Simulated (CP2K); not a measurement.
The C K edge of guanidinium was computed by TDDFT (CP2K XAS_TDP, aug-cc-pVDZ, TDA) at these levels: PBEh(45%), PBEh(45%) + GW2X and PBEh(60%). The first three lines of C2 (bonded to 3 N) with a strength over 0.0015, energy in eV and strength:

```tsv
run	first	second	third
1	288.00 (0.092)	294.81 (0.040)	294.83 (0.040)
2	291.04 (0.082)	296.69 (0.047)	297.05 (0.003)
3	284.52 (0.084)	290.17 (0.048)	290.53 (0.003)
```

Q: Which run is which?

Run 1: PBEh(60%) (60 % exact exchange). Run 2: PBEh(45%) + GW2X (45 % exact exchange). Run 3: PBEh(45%) (45 % exact exchange). Self-interaction lifts the core level, so the uncorrected lines rise with the share of exact exchange. The GW2X run keeps the spacings of its parent: 5.65 eV between the first two lines in run 2, 5.65 eV in run 3. Its shift is +6.52 eV, since the Kohn–Sham level at this share of exchange lies that far above the quasiparticle level.

Wall times of the underlying runs (CP2K, core-level spectrum, CH6N3, 10 atoms, charge +1, basis aug-cc-pVDZ), all on 4 threads of Arm Neoverse V1, shared host:

| level | runs | wall time |
| --- | --- | --- |
| PBEh(45%), all-electron | 2 | 11 to 28 s each |
| PBEh(60%), all-electron | 1 | 29 s |

[Banner, clock and machine lines of the logs are left out without a mark of their own.]

[Logs are printed without paths, hosts, clocks, repeated set-up lines and the standing remarks that a program may print on its own settings, such as how far it seeks lower states.]

[Hosts, paths, dates, database ids (printed as entryN), source tags and the programs' standing remarks are cut or masked in the printed files.]
